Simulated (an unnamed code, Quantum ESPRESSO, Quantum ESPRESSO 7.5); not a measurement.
## Evanescent states of CsBr, caesium chloride type, lattice constant set to 4.443 Å

How good a tunnel barrier is CsBr, caesium chloride type, lattice constant set to 4.443 Å?

Method: plane-wave DFT, LDA, GBRV ultrasoft pseudopotentials (cross-check by the unnamed code with PAW datasets), in Quantum ESPRESSO 7.5.

This is a report of a sequence of runs, with most program output left out.

The structure was built from a prototype and need not be the compound's stable phase.

### 1. The starting structure

Symmetry: Pm-3m, No. 221, cubic system. The conventional cell has a = 4.443 Å, b = 4.443 Å, c = 4.443 Å, α = 90.00°, β = 90.00°, γ = 90.00°. Nearest to Cs lie 8 Br at 3.85 Å. Nearest to Br lie 8 Cs at 3.85 Å. Farther neighbours and most contacts between anions are not listed.

### 2. Ground state

pwcond needs a cell whose third axis lies along the current and stands perpendicular to the other two.

scf.in

```
&control
  prefix = 'scf'
  outdir = './out'
  pseudo_dir = './pseudo'
  calculation = 'scf'
  tprnfor = .true.
/
&system
  ibrav = 0
  nat = 2
  ntyp = 2
  ecutwfc = 40
  ecutrho = 200
  occupations = 'fixed'
  nbnd = 12
/
&electrons
  conv_thr = 1e-09
  mixing_beta = 0.6
  electron_maxstep = 120
/
ATOMIC_SPECIES
  Cs  132.9055  cs_lda_v1.uspp.F.UPF
  Br  79.9040  br_lda_v1.4.uspp.F.UPF
CELL_PARAMETERS angstrom
  4.44300000000000 0.00000000000000 0.00000000000000
  0.00000000000000 4.44300000000000 0.00000000000000
  0.00000000000000 0.00000000000000 4.44300000000000
ATOMIC_POSITIONS crystal
  Cs  0.000000000000 0.000000000000 0.000000000000
  Br  0.500000000000 0.500000000000 0.500000000000
K_POINTS automatic
  6 6 6 0 0 0
```

Launch:

```sh
OMP_NUM_THREADS=1 mpirun -n 2 pw.x -nk 2 -in scf.in > scf.out
```

This step gave:

| Quantity | Value |
| --- | --- |
| free energy | -1494.5306 eV |
| valence top, on the run's zero | 1.974 eV |
| conduction bottom, on the run's zero | 5.713 eV |
| gap by band count | 3.740 eV |

By routine:

```csv
routine,calls
PWSCF,1
electrons,1
c_bands,8
cegterg,80
h_psi,326
fftw,6214
vloc_psi,326
init_run,1
sum_band,8
newd,8
hinit0,1
wfcinit,1
fft,51
potinit,1
```

The run needed 7 iterations to bring the estimated error under 1e-09 Ry.

### 3. Complex band structure

ikind = 0 solves one period of the crystal for all kz, real and complex, at each energy and k across. ewind and epsproj trim the two-dimensional plane-wave basis; nz1 sets the subslabs.

cbs.in

```
&inputcond
  outdir = './out'
  prefixl = 'scf'
  band_file = 'cbs'
  ikind = 0
  ewind = 4.0
  epsproj = 1e-05
  nz1 = 7
  energy0 = 7.44
  denergy = -0.24
/
4
  0.00000000 0.00000000 1.00000000
  0.50000000 0.00000000 1.00000000
  0.50000000 0.50000000 1.00000000
  0.25000000 0.00000000 1.00000000
40
```

Launch:

```sh
OMP_NUM_THREADS=1 mpirun -n 2 pwcond.x -in cbs.in > cbs.out
```

Numbers from this step:

```
peak of the smallest κ at the zone centre : 0.295 Å⁻¹
energy of the peak at the zone centre     : 1.68 eV
peak of the smallest κ at (1/2, 0)        : 0.508 Å⁻¹
peak of the smallest κ at (1/2, 1/2)      : 0.356 Å⁻¹
peak of the smallest κ at (1/4, 0)        : 0.424 Å⁻¹
```

K across = (0, 0) in the cell's reciprocal vectors; values within 0.0025 1/Å of each other count once, columns are sorted by size at each energy, a dash where no further value was kept. Im kz of the slowest decaying states against energy, zero at the highest filled level of the SCF mesh:

```csv
energy (eV),decay 1 (Å⁻¹),decay 2 (Å⁻¹),decay 3 (Å⁻¹)
-1.92,0.387,0.634,0.817
-1.68,0.322,0.63,0.793
-1.44,0.233,0.625,0.763
-1.20,0.043,0.619,0.726
-0.96,0.613,0.679,1.28
-0.72,0.606,0.614,1.25
-0.48,0.514,0.597,1.21
-0.24,0.291,0.589,1.17
0.00,0.062,0.21,0.579
0.24,0.171,0.544,0.569
0.72,0.252,0.546,0.884
0.96,0.272,0.533,0.899
1.20,0.285,0.52,0.907
1.44,0.292,0.505,0.911
1.68,0.295,0.49,0.912
1.92,0.293,0.474,0.91
2.16,0.286,0.456,0.887
2.40,0.275,0.438,0.847
2.64,0.259,0.418,0.805
2.88,0.237,0.397,0.761
3.12,0.208,0.374,0.713
3.36,0.168,0.349,0.662
3.60,0.104,0.321,0.606
3.84,0.29,0.543,0.84
4.08,0.253,0.47,0.826
4.32,0.206,0.383,0.81
4.56,0.143,0.264,0.794
4.80,0.777,1.10,1.14
5.28,0.739,1.05,1.07
5.52,0.719,1.02,1.04
5.76,0.101,0.696,0.998
6.00,0.176,0.673,0.964
6.24,0.208,0.647,0.924
6.48,0.221,0.62,0.882
6.72,0.066,0.222,0.59
6.96,0.089,0.214,0.557
7.20,0.143,0.196,0.521
7.44,0.168,0.174,0.479
```

K across = (0, 0) in the cell's reciprocal vectors. Table of Re kz of states that move upwards by energy, zero at the highest filled level of the SCF mesh:

```csv
energy (eV),channel 1 (Å⁻¹),channel 2 (Å⁻¹),channel 3 (Å⁻¹)
-1.92,-,-,-
-1.68,-,-,-
-1.44,-,-,-
-1.20,-,-,-
-0.96,-0.472,-,-
-0.72,-0.363,-,-
-0.48,-0.269,-,-
-0.24,-0.170,-,-
0.00,-,-,-
0.24,-,-,-
0.72,-,-,-
0.96,-,-,-
1.20,-,-,-
1.44,-,-,-
1.68,-,-,-
1.92,-,-,-
2.16,-,-,-
2.40,-,-,-
2.64,-,-,-
2.88,-,-,-
3.12,-,-,-
3.36,-,-,-
3.60,-,-,-
3.84,0.0922,-,-
4.08,0.173,-,-
4.32,0.231,-,-
4.56,0.281,-,-
4.80,0.0555,0.102,0.327
5.28,0.234,0.414,0.436
5.52,0.289,0.456,0.558
5.76,0.339,0.499,-
6.00,0.387,0.545,-
6.24,0.435,0.595,-
6.48,0.488,0.664,-
6.72,0.555,-,-
6.96,-,-,-
7.20,-,-,-
7.44,-,-,-
```

K across = (1/2, 0) in the cell's reciprocal vectors; values within 0.0025 1/Å of each other count once, columns are sorted by size at each energy, a dash where no further value was kept. The Im kz of the slowest decaying states by energy, zero at the highest filled level of the SCF mesh:

```csv
energy (eV),decay 1 (Å⁻¹),decay 2 (Å⁻¹),decay 3 (Å⁻¹)
-1.92,0.394,0.755,0.988
-1.68,0.341,0.726,0.939
-1.44,0.258,0.693,0.884
-1.20,0.052,0.653,0.822
-0.96,0.487,0.716,0.75
-0.72,0.303,0.659,0.744
-0.48,0.166,0.531,0.754
-0.24,0.285,0.302,0.758
0.00,0.243,0.377,0.757
0.24,0.342,0.427,0.753
0.72,0.433,0.488,0.596
0.96,0.458,0.506,0.635
1.20,0.476,0.518,0.66
1.44,0.488,0.525,0.655
1.68,0.498,0.528,0.636
1.92,0.503,0.526,0.617
2.16,0.507,0.522,0.598
2.40,0.508,0.513,0.579
2.64,0.502,0.507,0.559
2.88,0.487,0.505,0.538
3.12,0.469,0.501,0.517
3.36,0.447,0.495,0.527
3.60,0.421,0.471,0.489
3.84,0.39,0.447,0.46
4.08,0.351,0.42,0.472
4.32,0.303,0.374,0.392
4.56,0.239,0.32,0.361
4.80,0.136,0.252,0.326
5.28,0.235,0.405,0.511
5.52,0.161,0.386,0.479
5.76,0.056,0.366,0.443
6.00,0.128,0.343,0.399
6.24,0.131,0.316,0.347
6.48,0.078,0.284,0.293
6.72,0.195,0.202,0.211
6.96,0.02,0.023,0.104
7.20,0.148,0.294,0.926
7.44,0.132,0.322,0.882
```

K across = (1/2, 1/2) in the cell's reciprocal vectors; values within 0.0025 1/Å of each other count once, columns are sorted by size at each energy, a dash where no further value was kept. The Im kz of the slowest decaying states by energy, zero at the highest filled level of the SCF mesh:

```csv
energy (eV),decay 1 (Å⁻¹),decay 2 (Å⁻¹),decay 3 (Å⁻¹)
-1.92,0.45,0.535,0.619
-1.68,0.393,0.479,0.616
-1.44,0.322,0.405,0.613
-1.20,0.222,0.291,0.608
-0.96,0.603,1.43,1.90
-0.72,0.597,1.41,1.88
-0.48,0.195,0.591,1.38
-0.24,0.35,0.583,1.36
0.00,0.013,0.434,0.575
0.24,0.182,0.493,0.566
0.72,0.281,0.545,0.575
0.96,0.308,0.534,0.606
1.20,0.327,0.522,0.632
1.44,0.34,0.508,0.656
1.68,0.349,0.494,0.677
1.92,0.354,0.479,0.697
2.16,0.356,0.463,0.717
2.40,0.355,0.445,0.739
2.64,0.351,0.426,0.764
2.88,0.345,0.406,0.806
3.12,0.336,0.384,0.841
3.36,0.325,0.359,0.826
3.60,0.311,0.332,0.81
3.84,0.293,0.302,0.793
4.08,0.268,0.272,0.774
4.32,0.227,0.246,0.754
4.56,0.175,0.213,0.733
4.80,0.097,0.17,0.71
5.28,0.657,1.34,1.49
5.52,0.628,1.31,1.32
5.76,0.595,1.28,1.29
6.00,0.557,1.25,1.26
6.24,0.514,1.23,1.24
6.48,0.461,1.19,1.21
6.72,0.391,1.16,1.18
6.96,0.044,0.394,1.13
7.20,0.453,1.10,1.13
7.44,0.472,1.06,1.10
```

K across = (1/4, 0) in the cell's reciprocal vectors; values within 0.0025 1/Å of each other count once, columns are sorted by size at each energy, a dash where no further value was kept. The Im kz of the slowest decaying states by energy, zero at the highest filled level of the SCF mesh:

```csv
energy (eV),decay 1 (Å⁻¹),decay 2 (Å⁻¹),decay 3 (Å⁻¹)
-1.92,0.546,0.669,0.923
-1.68,0.526,0.57,0.695
-1.20,0.367,0.458,0.693
-0.96,0.198,0.389,0.672
-0.72,0.17,0.636,0.814
-0.24,0.503,0.672,0.685
0.00,0.16,0.585,0.611
0.24,0.268,0.633,0.74
0.72,0.359,0.688,0.721
0.96,0.383,0.687,0.703
1.20,0.4,0.658,0.711
1.68,0.42,0.607,0.714
1.92,0.424,0.583,0.71
2.16,0.424,0.561,0.704
2.64,0.418,0.515,0.683
2.88,0.411,0.491,0.67
3.36,0.388,0.441,0.637
3.60,0.372,0.413,0.617
3.84,0.352,0.383,0.594
4.32,0.294,0.309,0.54
4.56,0.25,0.26,0.506
4.80,0.167,0.201,0.466
5.28,0.353,0.472,0.599
5.52,0.124,0.338,0.35
5.76,0.141,0.162,0.378
6.24,0.263,0.382,0.466
6.48,0.289,0.372,0.422
6.72,0.294,0.359,0.372
7.20,0.228,0.322,1.15
7.44,0.077,0.156,0.285
```

By routine:

```csv
routine,calls
PWCOND,1
scatter_forw,160
compbs,160
compbs_2,160
local,4
init,1
poten,1
```

### 4. Complex bands with pwcond.x, with epsproj = 0.01

A sensitivity test on the input.

cbs.w.in is the input of step 3 with these lines changed:

```diff
@@ -3,6 +3,6 @@
   prefixl = 'scf'
-  band_file = 'cbs'
+  band_file = 'cbs.w'
   ikind = 0
   ewind = 4.0
-  epsproj = 1e-05
+  epsproj = 0.01
   nz1 = 7
```

Launch:

```sh
OMP_NUM_THREADS=1 mpirun -n 2 pwcond.x -in cbs.w.in > cbs.w.out
```

The changed values were drawn from a wide range, not chosen for quality; the comparison shows what they did here together.

Beside the run it was changed from:

```csv
quantity,this run,unchanged run,difference
peak of the smallest κ at the zone centre (Å⁻¹),0.294,0.295,-0.0010
"peak of the smallest κ at (1/2, 0) (Å⁻¹)",0.508,0.508,0
"peak of the smallest κ at (1/2, 1/2) (Å⁻¹)",0.356,0.356,0
```

The physical values in this table move by up to 0.34 %.

### 5. Cross-check with the unnamed code

As a check, the same structure is run in the unnamed code.

Level of this step: plane-wave DFT, LDA, unnamed-code PAW (unnamed code).

input.yaml

```yaml
crystal:
  lattice:
    - [4.443, 0.0, 0.0]
    - [0.0, 4.443, 0.0]
    - [0.0, 0.0, 4.443]
  atoms:
    - { symbol: Cs, position: [0.0, 0.0, 0.0] }
    - { symbol: Br, position: [0.5, 0.5, 0.5] }
kpoints:
  mp_grid: { grid: [6, 6, 6] }
hamiltonian:
  xc: lda
scf:
  occupations: { method: fixed }
  convergence: { dr2_threshold: 1.0e-09 }
output:
  transmission:
    leads: [[0, 0]]
    kpoints: [[0, 0], [0.5, 0], [0.5, 0.5], [0.25, 0]]
    e_range: [-1.92, 7.44]
    de: 0.24
```

Launch:

```sh
dft run input.yaml --threads 2 --pin off --max-ram 4096MiB --backend cpu --events-out ev --progress --plain --runs-dir out
```

It took 24 s on 2 threads; peak memory 0.52 GiB; 32 s of CPU time.

Read from the output:

* free energy: -8202.2154 eV
* gap by band count: 3.739 eV
* symmetry operations: 48
* slowest decay at the grid energy nearest mid-gap: 0.2925 Å⁻¹
* peak of the smallest κ at the zone centre: 0.2947 Å⁻¹
* peak of the smallest κ at (1/2, 0): 0.5084 Å⁻¹
* peak of the smallest κ at (1/2, 1/2): 0.3555 Å⁻¹
* peak of the smallest κ at (1/4, 0): 0.4245 Å⁻¹
* valence top, on the run's zero: 1.968 eV

K across = (0, 0) in the cell's reciprocal vectors; values within 0.0025 1/Å of each other count once, columns are sorted by size at each energy, a dash where no further value was kept. Im kz of the slowest decaying states against energy, zero at the highest filled level of the SCF mesh:

```csv
energy (eV),decay 1 (Å⁻¹),decay 2 (Å⁻¹),decay 3 (Å⁻¹)
-1.92,0.387,0.634,0.816
-1.68,0.322,0.630,0.791
-1.44,0.233,0.625,0.761
-1.20,0.0424,0.619,0.725
-0.96,0.612,0.677,1.28
-0.72,0.605,0.613,1.25
-0.48,0.512,0.597,1.21
-0.24,0.288,0.588,1.18
0.00,0.0615,0.211,0.579
0.24,0.170,0.544,0.568
0.72,0.252,0.545,0.884
0.96,0.272,0.533,0.899
1.20,0.285,0.519,0.907
1.44,0.292,0.505,0.911
1.68,0.295,0.490,0.912
1.92,0.293,0.473,0.910
2.16,0.286,0.456,0.885
2.40,0.275,0.438,0.846
2.64,0.259,0.418,0.804
2.88,0.237,0.397,0.760
3.12,0.208,0.374,0.712
3.36,0.168,0.349,0.661
3.60,0.105,0.321,0.605
3.84,0.289,0.542,0.840
4.08,0.252,0.470,0.825
4.32,0.206,0.382,0.810
4.56,0.142,0.262,0.794
4.80,0.777,1.10,1.14
5.28,0.739,1.05,1.07
5.52,0.718,1.03,1.04
5.76,0.104,0.696,0.999
6.00,0.177,0.672,0.965
6.24,0.209,0.647,0.925
6.48,0.222,0.619,0.884
6.72,0.0668,0.223,0.589
6.96,0.0891,0.214,0.556
7.20,0.143,0.196,0.520
7.44,0.168,0.174,0.478
```

K across = (0, 0) in the cell's reciprocal vectors. Re kz of states that move upwards against energy, zero at the highest filled level of the SCF mesh:

```csv
energy (eV),channel 1 (Å⁻¹),channel 2 (Å⁻¹),channel 3 (Å⁻¹)
-1.92,-,-,-
-1.44,-,-,-
-0.96,-0.472,-,-
-0.48,-0.269,-,-
-0.24,-0.170,-,-
0.00,-,-,-
0.24,-,-,-
0.72,-,-,-
1.20,-,-,-
1.68,-,-,-
2.16,-,-,-
2.64,-,-,-
2.88,-,-,-
3.36,-,-,-
3.84,0.0917,-,-
4.32,0.231,-,-
4.80,0.0576,0.106,0.327
5.28,0.235,0.413,0.438
5.76,0.339,0.499,-
6.00,0.387,0.544,-
6.48,0.488,0.665,-
6.96,-,-,-
7.44,-,-,-
```

K across = (1/2, 0) in the cell's reciprocal vectors; values within 0.0025 1/Å of each other count once, columns are sorted by size at each energy, a dash where no further value was kept. Im kz of the slowest decaying states against energy, zero at the highest filled level of the SCF mesh:

```csv
energy (eV),decay 1 (Å⁻¹),decay 2 (Å⁻¹),decay 3 (Å⁻¹)
-1.92,0.394,0.755,0.985
-1.68,0.340,0.726,0.936
-1.20,0.0495,0.653,0.820
-0.96,0.488,0.716,0.747
-0.72,0.303,0.656,0.743
-0.24,0.281,0.302,0.758
0.00,0.00853,0.243,0.377
0.24,0.342,0.427,0.753
0.72,0.433,0.488,0.595
0.96,0.458,0.506,0.633
1.20,0.476,0.518,0.659
1.68,0.498,0.527,0.635
1.92,0.504,0.526,0.616
2.16,0.507,0.521,0.597
2.64,0.502,0.508,0.557
2.88,0.487,0.506,0.537
3.36,0.447,0.494,0.496
3.60,0.421,0.471,0.490
3.84,0.389,0.446,0.459
4.32,0.303,0.374,0.391
4.56,0.239,0.320,0.360
4.80,0.135,0.252,0.325
5.28,0.234,0.405,0.510
5.52,0.158,0.387,0.479
5.76,0.0602,0.366,0.443
6.24,0.131,0.316,0.347
6.48,0.0777,0.284,0.292
6.72,0.196,0.202,0.210
7.20,0.147,0.294,0.925
7.44,0.132,0.323,0.881
```

K across = (1/2, 1/2) in the cell's reciprocal vectors; values within 0.0025 1/Å of each other count once, columns are sorted by size at each energy, a dash where no further value was kept. Im kz of the slowest decaying states against energy, zero at the highest filled level of the SCF mesh:

```csv
energy (eV),decay 1 (Å⁻¹),decay 2 (Å⁻¹),decay 3 (Å⁻¹)
-1.92,0.450,0.534,0.619
-1.68,0.393,0.479,0.616
-1.20,0.221,0.290,0.608
-0.96,0.603,1.43,-
-0.72,0.597,1.41,-
-0.24,0.350,0.583,1.36
0.00,0.0044,0.434,0.574
0.24,0.181,0.493,0.565
0.72,0.281,0.545,0.575
0.96,0.307,0.533,0.606
1.20,0.326,0.521,0.632
1.68,0.348,0.494,0.677
1.92,0.354,0.479,0.697
2.16,0.356,0.462,0.717
2.64,0.351,0.426,0.764
2.88,0.345,0.406,0.807
3.36,0.325,0.359,0.826
3.60,0.311,0.332,0.810
3.84,0.293,0.302,0.793
4.32,0.227,0.246,0.754
4.56,0.175,0.213,0.733
4.80,0.0967,0.170,0.709
5.28,0.657,1.34,1.49
5.52,0.627,1.31,1.32
5.76,0.594,1.29,1.29
6.24,0.513,1.23,1.24
6.48,0.461,1.20,1.21
6.72,0.390,1.17,1.19
7.20,0.452,1.10,1.13
7.44,0.470,1.07,1.10
```

K across = (1/4, 0) in the cell's reciprocal vectors; values within 0.0025 1/Å of each other count once, columns are sorted by size at each energy, a dash where no further value was kept. Im kz of the slowest decaying states against energy, zero at the highest filled level of the SCF mesh:

```csv
energy (eV),decay 1 (Å⁻¹),decay 2 (Å⁻¹),decay 3 (Å⁻¹)
-1.92,0.545,0.668,0.922
-1.68,0.526,0.571,0.693
-1.20,0.367,0.458,0.692
-0.96,0.198,0.389,0.671
-0.72,0.168,0.635,0.813
-0.24,0.503,0.669,0.684
0.00,0.160,0.585,0.610
0.24,0.268,0.633,0.740
0.72,0.359,0.688,0.719
0.96,0.383,0.686,0.702
1.20,0.401,0.657,0.711
1.68,0.420,0.606,0.714
1.92,0.424,0.582,0.710
2.16,0.424,0.560,0.703
2.64,0.418,0.514,0.683
2.88,0.411,0.491,0.670
3.36,0.388,0.440,0.636
3.60,0.372,0.413,0.616
3.84,0.352,0.383,0.594
4.32,0.294,0.309,0.539
4.56,0.249,0.260,0.506
4.80,0.168,0.200,0.465
5.28,0.353,0.471,0.599
5.52,0.126,0.337,0.350
5.76,0.139,0.162,0.379
6.24,0.263,0.382,0.466
6.48,0.289,0.372,0.422
6.72,0.294,0.359,0.371
7.20,0.226,0.321,1.15
7.44,0.0739,0.156,0.285
```

### 6. By hand

T falls as exp(−2κd). With κ = 0.293 1/Å, 10 Å of barrier pass exp(−2 × 0.293 × 10) = 0.0028 of that channel, interfaces aside.

### 7. Results

```
gap on the SCF mesh                                                  : 3.74 eV
smallest κ at mid-gap among the four k points, at the zone centre    : 0.293 Å⁻¹
peak of the smallest κ in the stop band at the zone centre           : 0.295 Å⁻¹
peak of the smallest κ in the stop band at (1/2, 0)                  : 0.508 Å⁻¹
peak of the smallest κ in the stop band at (1/2, 1/2)                : 0.356 Å⁻¹
peak of the smallest κ in the stop band at (1/4, 0)                  : 0.424 Å⁻¹
energy of the peak at the zone centre, over the highest filled level : 1.68 eV
peak at the zone centre by unnamed                                   : 0.295 Å⁻¹
```

In words: With a gap of 3.74 eV on the mesh, the smallest κ at mid-gap among the four k points, at the zone centre is 0.293 Å⁻¹ (LDA, GBRV ultrasoft). For a barrier with the Fermi level at mid-gap the slowest state found, at the zone centre, loses a factor of ten in probability every 3.9 Å or so. Stop bands away from the zone centre are mostly wider than the gap, so their peaks can lie above the conduction bottom. At the zone centre pwcond's peak is 0.295 and the unnamed code's 0.295 1/Å, 0 % apart. A semilocal gap is too small, often by a third to a half and by more in narrow-gap crystals, so real barriers decay faster. Spin-orbit coupling is left out; depending on the atoms that carry the levels of interest, it can split and shift them by tens to hundreds of meV.

[Logs are printed without paths, hosts, clocks, repeated set-up lines and the standing remarks that a program may print on its own settings, such as how far it seeks lower states.]

[Hosts, paths, dates, database ids (printed as entryN), source tags and the programs' standing remarks are cut or masked in the printed files.]

[Maps of the electrostatic potential energy from the unnamed code leave out the sawtooth potential of an applied field or a dipole correction, so their vacuum need not be flat; planar profiles and work functions include it.]
